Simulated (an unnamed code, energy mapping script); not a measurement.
# NaTiS2 in the alpha-NaFeO2 structure: J from the energies of magnetic orders

Wanted: the magnetic order of NaTiS2 in the alpha-NaFeO2 structure, its couplings and an estimate of its ordering temperature, by LDA.

Method: LDA; plane waves, collinear spin, no spin–orbit coupling, in the unnamed code.

## (1) Set-up

It takes space group R-3m (No. 166, trigonal). The conventional cell has a = 3.651 Å, b = 3.651 Å, c = 19.384 Å, α = 90.00°, β = 90.00°, γ = 120.00°. Na has 6 S at 2.80 Å nearest. Ti has 6 S at 2.52 Å nearest. Nearest to S lie 3 Ti at 2.52 Å and 3 Na at 2.80 Å. alpha-NaFeO2 prototype, lattice guessed from radii. Farther neighbours and most contacts between anions are not listed.

As a file:

```cif
data_structure
_symmetry_space_group_name_H-M 'R-3m:H'
_symmetry_Int_Tables_number 166
_cell_length_a 3.6512
_cell_length_b 3.6512
_cell_length_c 19.3843
_cell_angle_alpha 90.000
_cell_angle_beta 90.000
_cell_angle_gamma 120.000
_cell_volume 223.80
loop_
_atom_site_label
_atom_site_type_symbol
_atom_site_symmetry_multiplicity
_atom_site_Wyckoff_symbol
_atom_site_fract_x
_atom_site_fract_y
_atom_site_fract_z
_atom_site_occupancy
Na1 Na 3 a 0.00000 0.00000 0.00000 1
Ti1 Ti 3 b 0.66667 0.33333 0.83333 1
S1 S 6 c 0.33333 0.66667 0.90500 1
```

This cell was built for the study (alpha-NaFeO2 prototype, lattice guessed from radii), not taken from an experiment; the compound need not form in this structure.

The cell was relaxed beforehand in the unnamed code under PBE with U = 3 eV on Ti d, ortho-atomic projectors, D3(BJ) dispersion, from parallel moments.

A plain semilocal functional is the cheapest rung. It tends to spread open shells too far.

## (2) Parallel start in cell A (8 atoms)

Each cell gets its own parallel run on the same mesh, so that most of the mesh error cancels in the differences.

The input, input.yaml:

```yaml
crystal:
  lattice:
    - [-3.651242108, 0.0, 0.0]
    - [0.0, 6.324136842, 0.0]
    - [1.825621054, -1.054022807, -6.461433199]
  atoms:
    - { symbol: Na, position: [0.0, 0.0, 0.0] }
    - { symbol: Na, position: [0.5, 0.5, 0.0] }
    - { symbol: Ti, position: [0.25, 0.75, 0.5], spin: 1.0 }
    - { symbol: Ti, position: [0.75, 0.25, 0.5], spin: 1.0 }
    - { symbol: S, position: [0.642500726, 0.880833576, 0.285001453] }
    - { symbol: S, position: [0.142500726, 0.380833575, 0.285001453] }
    - { symbol: S, position: [0.857499274, 0.619166424, 0.714998547] }
    - { symbol: S, position: [0.357499274, 0.119166424, 0.714998547] }
magnetization:
  spin_polarized: true
kpoints:
  mp_grid: { grid: [7, 4, 7] }
hamiltonian:
  xc: lda
scf:
  occupations: { method: fermi_dirac, width: 0.05 }
output:
  eigenvalues: true
```

The run is started by

```bash
$ dft run input.yaml --threads 4 --pin off --max-ram 8192MiB --backend cpu --events-out ev --progress --plain --runs-dir out
```

Numbers of over 12 decimals in the logs are rounded to 6 here.

What it wrote:

```text
Engine: dft, aarch64-unknown-linux-gnu
Pseudopotentials: kind: paw
Pseudopotential: Na, paw, valence charge 9, recommended cutoff 420 eV (normal), Na.paw
Pseudopotential: Ti, paw, valence charge 12, recommended cutoff 420 eV (normal), Ti.paw
Pseudopotential: S, paw, valence charge 6, recommended cutoff 420 eV (normal), S.paw
Functional definition: SPW92
  exchange = slater_x
  correlation = pw_c
Crystal: 8 atoms, lattice volume = 149.201 Å³
Basis set: ecut = 420 eV, 2901 PW (Γ)
Bands: 42, of which v1, the nominal top of the filled ones, is band 33 counted from 1 (32 counted from 0)
Symmetry: 8 space group operations
Space group: R-3m (ITA 166), of the structure as read, at distance tolerance 5.3e-5 Å
Magnetic group: BNS 166.97 (UNI 1327), of the structure as read, at distance tolerance 5.3e-5 Å
k-points: 60 of 196
Non-local potential: Na, projectors of the file, l = 0: 3, l = 1: 2, l = 2: 1
Non-local potential: Ti, projectors of the file, l = 0: 3, l = 1: 2, l = 2: 3, l = 3: 1
Non-local potential: S, projectors of the file, l = 0: 2, l = 1: 2, l = 2: 2
PAW form: soft (Blöchl's): semilocal exchange-correlation on the pseudo side does not see the compensation charge
PAW frozen core: Na, regenerated for the run's functional, and the local potential with it (the file was generated under x = pbe(κ = 0.804, μ = 0.219515), c = pbe(β = 0.066725))
PAW frozen core: Ti, regenerated for the run's functional, and the local potential with it (the file was generated under x = pbe(κ = 0.804, μ = 0.219515), c = pbe(β = 0.066725))
PAW frozen core: S, regenerated for the run's functional, and the local potential with it (the file was generated under x = pbe(κ = 0.804, μ = 0.219515), c = pbe(β = 0.066725))
PAW one-centre angular grid: Na, 110 points (default); XC on 64 Gauss nodes
PAW one-centre angular grid: Ti, 590 points (default); XC on 64 Gauss nodes
PAW one-centre angular grid: S, 110 points (default); XC on 64 Gauss nodes
Initial density: superposition of atomic densities (chi_scale 0.1, normalization cell, long waves kept (reshape's long-wave potential 0.15 eV rms))
Starting moments: Σ|m| = 2 μB on 2 of 8 sites
Initial wavefunctions: pseudopotential atomic-orbital guess
Functional: x = slater, c = lda
SCF iter   1: F=—  HF=-11325.094922 eV  |F-HF|=—  |Δ(HF+E_count)|=         —  Δρ=3.67e-2 (↑3.67e-2 ↓2.24e-2)  dr2=4.98e0  dr2_m=5.18e-1  M=0.528 μB ∫|m|=0.607 μB  β_m=0.30  ethr=3.10e-3  ⟨swp⟩=6.5  Hψ=21128  notcnv=0
Mixer restart at iter 1: flushing history
preconditioner: auto → Kerker (q_TF=auto, 2.382 Å⁻¹)  [metal: Δε(μ)=0.007 eV  Ē_g=7.498 eV  σ=0.050 eV  W_gap=0.03  n_scr=40 (ndim 8)  ℏωp=17.7 eV  f_vac=0.000  D(μ)=5.36/eV (n_scr^D=40)]
spin=Collinear: Kerker preconditioning applied to the charge; magnetization (m = ρ↑ − ρ↓) channel mixes plain (no charge-response kernel on spin).
SCF iter   2: F=—  HF=-11323.992073 eV  |F-HF|=—  |Δ(HF+E_count)|=    1.10e0  Δρ=2.27e-2 (↑2.27e-2 ↓1.60e-2)  dr2=2.52e0  dr2_m=2.14e-1  M=0.626 μB ∫|m|=0.693 μB  β_m=0.55  ethr=3.10e-3  ⟨swp⟩=2.4  Hψ=7107  notcnv=0  defer=1
SCF iter   3: F=—  HF=-11323.184077 eV  |F-HF|=—  |Δ(HF+E_count)|=   8.08e-1  Δρ=5.25e-3 (↑5.25e-3 ↓4.65e-3)  dr2=3.10e-1  dr2_m=2.95e-3  M=0.911 μB ∫|m|=0.973 μB  β_m=0.78  ethr=3.10e-3  ⟨swp⟩=2.5  Hψ=9038  notcnv=0
SCF iter   4: F=—  HF=-11323.157978 eV  |F-HF|=—  |Δ(HF+E_count)|=   2.61e-2  Δρ=2.35e-3 (↑2.35e-3 ↓1.78e-3)  dr2=3.73e-2  dr2_m=2.18e-3  M=1.077 μB ∫|m|=1.152 μB  β_m=0.89  ethr=4.70e-4  ⟨swp⟩=2.6  Hψ=8579  notcnv=0
SCF iter   5: F=—  HF=-11323.143043 eV  |F-HF|=—  |Δ(HF+E_count)|=   1.49e-2  Δρ=9.61e-4 (↑9.61e-4 ↓7.33e-4)  dr2=8.62e-3  dr2_m=3.80e-5  M=1.134 μB ∫|m|=1.219 μB  β_m=0.94  ethr=5.65e-5  ⟨swp⟩=2.0  Hψ=7711  notcnv=0
SCF iter   6: F=—  HF=-11323.143292 eV  |F-HF|=—  |Δ(HF+E_count)|=   2.49e-4  Δρ=4.36e-4 (↑4.36e-4 ↓2.04e-4)  dr2=6.32e-4  dr2_m=4.72e-5  M=1.147 μB ∫|m|=1.235 μB  β_m=0.96  ethr=1.31e-5  ⟨swp⟩=2.0  Hψ=7677  notcnv=0
SCF iter   7: F=—  HF=-11323.143478 eV  |F-HF|=—  |Δ(HF+E_count)|=   1.86e-4  Δρ=1.22e-4 (↑1.15e-4 ↓1.22e-4)  dr2=1.33e-4  dr2_m=1.15e-7  M=1.152 μB ∫|m|=1.240 μB  β_m=0.91  ethr=9.57e-7  ⟨swp⟩=2.0  Hψ=9988  notcnv=0
SCF iter   8: F=—  HF=-11323.143444 eV  |F-HF|=—  |Δ(HF+E_count)|=   3.40e-5  Δρ=5.43e-5 (↑5.43e-5 ↓3.61e-5)  dr2=1.28e-5  dr2_m=1.16e-6  M=1.156 μB ∫|m|=1.245 μB  β_m=0.95  ethr=2.01e-7  ⟨swp⟩=2.0  Hψ=8386  notcnv=0
SCF iter   9: F=—  HF=-11323.143443 eV  |F-HF|=—  |Δ(HF+E_count)|=   9.70e-7  Δρ=1.82e-5 (↑1.82e-5 ↓1.43e-5)  dr2=3.13e-6  dr2_m=8.90e-9  M=1.157 μB ∫|m|=1.247 μB  β_m=0.98  ethr=1.94e-8  ⟨swp⟩=2.0  Hψ=8389  notcnv=0
SCF iter  10: F=—  HF=-11323.143443 eV  |F-HF|=—  |Δ(HF+E_count)|=   2.03e-8  Δρ=3.89e-6 (↑3.89e-6 ↓3.69e-6)  dr2=6.47e-8  dr2_m=1.11e-8  M=1.158 μB ∫|m|=1.247 μB  β_m=0.99  ethr=4.74e-9  ⟨swp⟩=2.3  Hψ=7076  notcnv=0
SCF iter  11: F=—  HF=-11323.143443 eV  |F-HF|=—  |Δ(HF+E_count)|=   1.67e-9  Δρ=1.73e-6 (↑1.73e-6 ↓9.41e-7)  dr2=1.35e-8  dr2_m=6.32e-10  M=1.158 μB ∫|m|=1.247 μB  β_m=0.98  ethr=9.80e-11  ⟨swp⟩=2.0  Hψ=7863  notcnv=0
SCF iter  12: F=-11323.143443 eV  HF=-11323.143443 eV  |F-HF|=8.37e-10  |Δ(HF+E_count)|=  5.24e-10  Δρ=4.94e-7 (↑4.94e-7 ↓2.81e-7)  dr2=1.28e-9  dr2_m=3.91e-11  M=1.158 μB ∫|m|=1.248 μB  ethr=2.05e-11  ⟨swp⟩=1.0  Hψ=12906  notcnv=0
SCF 1 converged in 12 iterations: F = -11323.143443 eV  dr2 = 1.28e-9
  greatest PAW one-centre occupation: 0.999 electrons in one spin orbital (limit 2), on the Na atom at site 1 (counted from 0), in its partial waves of l = 0
SCF converged after 12 iterations
Magnetization: 1.1580 μB (33.5790 up, 32.4210 down)
Absolute magnetization: 1.2475 μB (∫|ρ↑−ρ↓|, with the PAW one-centre terms)
Spin contamination: 0.0058 ħ² per cell (⟨S²⟩ above its minimum at these occupations)
Per-site moments (μB) at R_I (Å): [(0.000346663, 1.154635), (0.000346663, 1.154635), (0.437788, 1.041408), (0.437788, 1.041408), (-0.00244001, 1.041408), (-0.00244001, 1.041408), (-0.00244001, 1.041408), (-0.00244001, 1.041408)]
Free energy (F): -11323.143443 eV
Harris-Foulkes:  -11323.143443 eV  (|F-HF|=8.37e-10)
Internal energy: -11323.099143 eV  (E = F + TS)
E sigma→0 (E₀):  -11323.121293 eV
Entropy (-TS):   -0.044300 eV (-5.537 meV/atom)
Fermi energy:    7.874184 eV
--- Per-component energies (eV) ---
  E_band       = -804.950872
  E_kinetic    = 1212.602545
  E_local      = -5082.150212  (includes V_loc(G=0)·N_el)
  E_nonlocal   = 373.223306
  E_hartree    = 1915.079727
  E_xc         = -656.393716
  E_vxc        = -695.806536  (∫ρ·V_xc dr)
  E_paw        = -4760.866122  (= ΣΔE_a)
  E_vpaw       = -442.978749  (= ΣTr[D̂ρ^β])
  E_aug_tail   = 0.000229  (compensation charges beyond the density's cutoff)
  E_ewald      = -4326.141372
  E_core_change = 1.546471  (= ΣΔE_core)
  E_smearing   = -0.044300  (= −TS)
  E_closure    = -0.000000  (closes the sum)
  Σ components = -11323.143443   (vs F -11323.143443, Δ=0.00e0)
--- Band table (eV; the first three rows and the last of 120) ---
  k-point 0 ↑: bands = [... 29 lower, 6.0134, 6.4750, 6.4751, 7.4238, 7.6415, 7.6428, 8.0590, 8.4357, ... 5 higher]
  k-point 1 ↑: bands = [... 29 lower, 5.7168, 6.4559, 6.4559, 7.3807, 7.6433, 7.6446, 8.1475, 8.4359, ... 5 higher]
  k-point 2 ↑: bands = [... 29 lower, 5.1510, 6.4134, 6.4134, 7.2747, 7.6471, 7.6484, 8.2635, 8.4365, ... 5 higher]
  k-point 59 ↓: bands = [... 29 lower, 4.9175, 5.1515, 5.1847, 7.6899, 7.7964, 8.8458, 8.8481, 9.0924, ... 5 higher]
```

It took 16 s on 4 threads of Arm Neoverse V1, shared host; peak memory 0.82 GiB.

Spin moment in the sphere by atom:

```csv
atom,spin moment in the sphere (μB)
Na1,0.000
Na2,0.000
Ti3,0.438
Ti4,0.438
S5,-0.002
S6,-0.002
S7,-0.002
S8,-0.002
```

The run ends ferromagnetic.

## (3) Compensated +− start in cell A (8 atoms)

Reversing part of the moments probes the couplings between the two sets.

input.yaml, as its differences from that of step 2:

```diff
@@ -9,3 +9,3 @@
     - { symbol: Ti, position: [0.25, 0.75, 0.5], spin: 1.0 }
-    - { symbol: Ti, position: [0.75, 0.25, 0.5], spin: 1.0 }
+    - { symbol: Ti, position: [0.75, 0.25, 0.5], spin: -1.0 }
     - { symbol: S, position: [0.642500726, 0.880833576, 0.285001453] }
```

What it wrote:

```text
[...]
Crystal: 8 atoms, lattice volume = 149.201 Å³
Basis set: ecut = 420 eV, 2901 PW (Γ)
Bands: 42, of which v1, the nominal top of the filled ones, is band 33 counted from 1 (32 counted from 0)
Symmetry: 4 space group operations
[...]
k-points: 60 of 196
[...]
Starting moments: Σ|m| = 2 μB on 2 of 8 sites
Starting magnetic order: antiferromagnet; a translation exchanges its spin sublattices: spin-degenerate at every k-point
[...]
the translation (0.5, 0.5, 0) carries every atom to within crystal.symmetry.tolerance of an atom of its element with the starting moment reversed, but both spin channels are solved: the dense FFT box has an odd point count along it
SCF iter   1: F=—  HF=-11325.153287 eV  |F-HF|=—  |Δ(HF+E_count)|=         —  Δρ=3.27e-2 (↑3.27e-2 ↓3.27e-2)  dr2=5.08e0  dr2_m=7.04e-1  M=-0.000 μB ∫|m|=0.326 μB  β_m=0.30  ethr=3.10e-3  ⟨swp⟩=6.5  Hψ=21224  notcnv=0
[...]
SCF iter  22: F=-11323.143443 eV  HF=-11323.143443 eV  |F-HF|=3.97e-9  |Δ(HF+E_count)|=  5.93e-10  Δρ=6.96e-7 (↑6.96e-7 ↓4.36e-7)  dr2=4.27e-9  dr2_m=3.60e-11  M=1.158 μB ∫|m|=1.248 μB  ethr=9.52e-12  ⟨swp⟩=2.5  Hψ=9986  notcnv=0
SCF 1 converged in 22 iterations: F = -11323.143443 eV  dr2 = 4.27e-9
[...]
WARN: the starting moments were not kept: 1 of 2 ended reversed and 1 kept their direction, counting a site from 0.1 of the cell's largest site moment. The largest reversed, site 3 (counted from 0, in the order of the report's site_moments_mub), started with -1.0 μB and closes at +4.4e-1 μB in its sphere. The starting moments cancel, and the net magnetisation is 1.2e0 μB in size, over 0.1 of its absolute magnetisatio [...]
SCF converged after 22 iterations
Magnetization: 1.1581 μB (33.5790 up, 32.4210 down)
Absolute magnetization: 1.2475 μB (∫|ρ↑−ρ↓|, with the PAW one-centre terms)
[...]
Per-site moments (μB) at R_I (Å): [(0.000346661, 1.154635), (0.000346661, 1.154635), (0.437796, 1.041408), (0.437797, 1.041408), (-0.00244034, 1.041408), (-0.00244032, 1.041408), (-0.00244034, 1.041408), (-0.00244032, 1.041408)]
Free energy (F): -11323.143443 eV
[...]
Internal energy: -11323.099144 eV  (E = F + TS)
E sigma→0 (E₀):  -11323.121293 eV
Entropy (-TS):   -0.044300 eV (-5.537 meV/atom)
Fermi energy:    7.874176 eV
[...]
--- Band table (eV; the first three rows and the last of 120) ---
  k-point 0 ↑: bands = [... 29 lower, 6.0134, 6.4751, 6.4751, 7.4238, 7.6415, 7.6428, 8.0590, 8.4356, ... 5 higher]
  k-point 1 ↑: bands = [... 29 lower, 5.7168, 6.4559, 6.4559, 7.3807, 7.6433, 7.6446, 8.1475, 8.4359, ... 5 higher]
  k-point 2 ↑: bands = [... 29 lower, 5.1510, 6.4134, 6.4134, 7.2747, 7.6471, 7.6484, 8.2635, 8.4365, ... 5 higher]
  k-point 59 ↓: bands = [... 29 lower, 4.9175, 5.1515, 5.1847, 7.6899, 7.7964, 8.8458, 8.8481, 9.0924, ... 5 higher]
```

Wall time 32 s (4 threads); peak memory 0.84 GiB.

Spin moment in the sphere by atom:

```
atom  spin moment in the sphere (μB)
 Na1                           0.000
 Na2                           0.000
 Ti3                           0.438
 Ti4                           0.438
  S5                          -0.002
  S6                          -0.002
  S7                          -0.002
  S8                          -0.002
```

The run ends ferromagnetic, not as typed: a moment turned or collapsed in the SCF or in the program's search for a lower state.

## (4) Parallel start in cell B (12 atoms)

A new cell needs its own zero of energy.

The input, input.yaml:

```yaml
crystal:
  lattice:
    - [1.825621054, -3.162068421, 0.0]
    - [-1.825621054, -1.054022807, -6.461433199]
    - [7.302484216, 6.324136842, 0.0]
  atoms:
    - { symbol: Na, position: [0.0, 0.0, 0.0] }
    - { symbol: Na, position: [0.666666667, 0.0, 0.333333333] }
    - { symbol: Na, position: [0.333333333, 0.0, 0.666666667] }
    - { symbol: Ti, position: [0.833333333, 0.5, 0.666666667], spin: 1.0 }
    - { symbol: Ti, position: [0.5, 0.5, 0.0], spin: 1.0 }
    - { symbol: Ti, position: [0.166666667, 0.5, 0.333333333], spin: 1.0 }
    - { symbol: S, position: [0.920555717, 0.285001453, 0.841111434] }
    - { symbol: S, position: [0.587222384, 0.285001453, 0.174444767] }
    - { symbol: S, position: [0.25388905, 0.285001453, 0.507778101] }
    - { symbol: S, position: [0.74611095, 0.714998547, 0.492221899] }
    - { symbol: S, position: [0.412777616, 0.714998547, 0.825555233] }
    - { symbol: S, position: [0.079444283, 0.714998547, 0.158888566] }
magnetization:
  spin_polarized: true
kpoints:
  mp_grid: { grid: [7, 4, 7] }
hamiltonian:
  xc: lda
scf:
  occupations: { method: fermi_dirac, width: 0.05 }
output:
  eigenvalues: true
```

What it wrote:

```text
[...]
Crystal: 12 atoms, lattice volume = 223.801 Å³
Basis set: ecut = 420 eV, 4341 PW (Γ)
Bands: 63, of which v1, the nominal top of the filled ones, is band 50 counted from 1 (49 counted from 0)
Symmetry: 12 space group operations
[...]
k-points: 60 of 196
[...]
Starting moments: Σ|m| = 3 μB on 3 of 12 sites
[...]
k-point 0 ↑: bands = [... 46 lower, 6.4749, 6.4750, 7.4460, 7.4460, 7.6344, 7.6361, 8.0530, 8.4071, ... 9 higher]
  k-point 1 ↑: bands = [... 46 lower, 6.2895, 6.3994, 7.3350, 7.5490, 7.6792, 7.7065, 8.0798, 8.3763, ... 9 higher]
  k-point 2 ↑: bands = [... 46 lower, 6.0753, 6.2189, 7.2324, 7.6358, 7.7317, 7.8690, 8.1564, 8.3136, ... 9 higher]
  k-point 59 ↓: bands = [... 46 lower, 4.9891, 5.3857, 7.7399, 7.9286, 8.2499, 8.5039, 8.8422, 8.8438, ... 9 higher]
[key lines of the parts left out:]
SCF converged after 11 iterations
Magnetization: 1.8130 μB (50.4065 up, 48.5935 down)
Free energy (F): -16984.716891 eV
Fermi energy:    7.870820 eV
```

Wall time 35 s (4 threads); peak memory 1.4 GiB.

The run ends ferromagnetic. For each magnetic atom its energy differs from the parallel run of the first cell by -1.00 meV, an error that one common reference would have brought in.

## (5) Uncompensated ++− start in cell B (12 atoms)

Reversing part of the moments probes the couplings between the two sets.

input.yaml, as its differences from that of step 4:

```diff
@@ -11,3 +11,3 @@
     - { symbol: Ti, position: [0.5, 0.5, 0.0], spin: 1.0 }
-    - { symbol: Ti, position: [0.166666667, 0.5, 0.333333333], spin: 1.0 }
+    - { symbol: Ti, position: [0.166666667, 0.5, 0.333333333], spin: -1.0 }
     - { symbol: S, position: [0.920555717, 0.285001453, 0.841111434] }
```

What it wrote:

```text
[...]
Crystal: 12 atoms, lattice volume = 223.801 Å³
Basis set: ecut = 420 eV, 4341 PW (Γ)
Bands: 63, of which v1, the nominal top of the filled ones, is band 50 counted from 1 (49 counted from 0)
Symmetry: 4 space group operations
[...]
k-points: 60 of 196
[...]
Starting moments: Σ|m| = 3 μB on 3 of 12 sites
[...]
k-point 0 ↑: bands = [... 46 lower, 6.4749, 6.4750, 7.4459, 7.4460, 7.6344, 7.6361, 8.0530, 8.4070, ... 9 higher]
  k-point 1 ↑: bands = [... 46 lower, 6.2894, 6.3994, 7.3350, 7.5490, 7.6792, 7.7065, 8.0798, 8.3763, ... 9 higher]
  k-point 2 ↑: bands = [... 46 lower, 6.0753, 6.2189, 7.2324, 7.6358, 7.7317, 7.8690, 8.1564, 8.3136, ... 9 higher]
  k-point 59 ↓: bands = [... 46 lower, 4.9891, 5.3857, 7.7399, 7.9286, 8.2499, 8.5039, 8.8422, 8.8438, ... 9 higher]
[key lines of the parts left out:]
SCF converged after 15 iterations
Magnetization: 1.8130 μB (50.4065 up, 48.5935 down)
Free energy (F): -16984.716891 eV
Fermi energy:    7.870821 eV
```

Wall time 49 s (4 threads); peak memory 1.4 GiB; 3.2 min of CPU time.

The run ends ferromagnetic, not as typed: a moment turned or collapsed in the SCF or in the program's search for a lower state.

## (6) Parallel start in cell C (8 atoms)

A new cell needs its own zero of energy.

The input, input.yaml:

```yaml
crystal:
  lattice:
    - [1.825621054, -3.162068421, 0.0]
    - [3.651242108, 0.0, 0.0]
    - [1.825621054, -1.054022807, 12.922866398]
  atoms:
    - { symbol: Na, position: [0.0, 0.0, 0.0] }
    - { symbol: Na, position: [0.5, 0.5, 0.5] }
    - { symbol: Ti, position: [0.75, 0.75, 0.75], spin: 1.0 }
    - { symbol: Ti, position: [0.25, 0.25, 0.25], spin: 1.0 }
    - { symbol: S, position: [0.880833576, 0.880833576, 0.357499274] }
    - { symbol: S, position: [0.380833575, 0.380833575, 0.857499274] }
    - { symbol: S, position: [0.619166424, 0.619166424, 0.142500726] }
    - { symbol: S, position: [0.119166424, 0.119166424, 0.642500727] }
magnetization:
  spin_polarized: true
kpoints:
  mp_grid: { grid: [8, 8, 8] }
hamiltonian:
  xc: lda
scf:
  occupations: { method: fermi_dirac, width: 0.05 }
output:
  eigenvalues: true
```

What it wrote:

```text
[...]
Crystal: 8 atoms, lattice volume = 149.201 Å³
Basis set: ecut = 420 eV, 2863 PW (Γ)
Bands: 42, of which v1, the nominal top of the filled ones, is band 33 counted from 1 (32 counted from 0)
Symmetry: 24 space group operations
[...]
k-points: 65 of 512
[...]
Starting moments: Σ|m| = 2 μB on 2 of 8 sites
[...]
k-point 0 ↑: bands = [... 29 lower, 6.3814, 6.4829, 6.4829, 7.6369, 7.6369, 8.0857, 8.0857, 8.1427, ... 5 higher]
  k-point 1 ↑: bands = [... 29 lower, 6.3851, 6.4791, 6.4791, 7.6370, 7.6370, 8.0858, 8.0858, 8.1573, ... 5 higher]
  k-point 2 ↑: bands = [... 29 lower, 6.3957, 6.4683, 6.4683, 7.6371, 7.6371, 8.0858, 8.0858, 8.1901, ... 5 higher]
  k-point 64 ↓: bands = [... 29 lower, 4.5270, 4.6464, 4.8232, 7.9791, 8.3894, 8.4919, 8.5094, 8.9018, ... 5 higher]
[key lines of the parts left out:]
SCF converged after 2 iterations
Magnetization: 0.0000 μB (33.0000 up, 33.0000 down)
Free energy (F): -11323.147720 eV
Fermi energy:    7.889772 eV
```

Wall time 1.7 min (4 threads); peak memory 1.9 GiB.

The run ends antiferromagnetic, not as typed: a moment turned or collapsed in the SCF or in the program's search for a lower state.

(Part 1 of 2 ends here.)

[Logs and program files are shortened in this print: banners, set-up blocks, solver, clock and traceback lines can be left out without a mark of their own.]

[Logs are printed without paths, hosts, clocks, repeated set-up lines and the standing remarks that a program may print on its own settings, such as how far it seeks lower states.]

[Hosts, paths, dates, database ids (printed as entryN), source tags and the programs' standing remarks are cut or masked in the printed files.]

[Where a cell is said to come from a database of computed structures, the database is the Materials Project.]
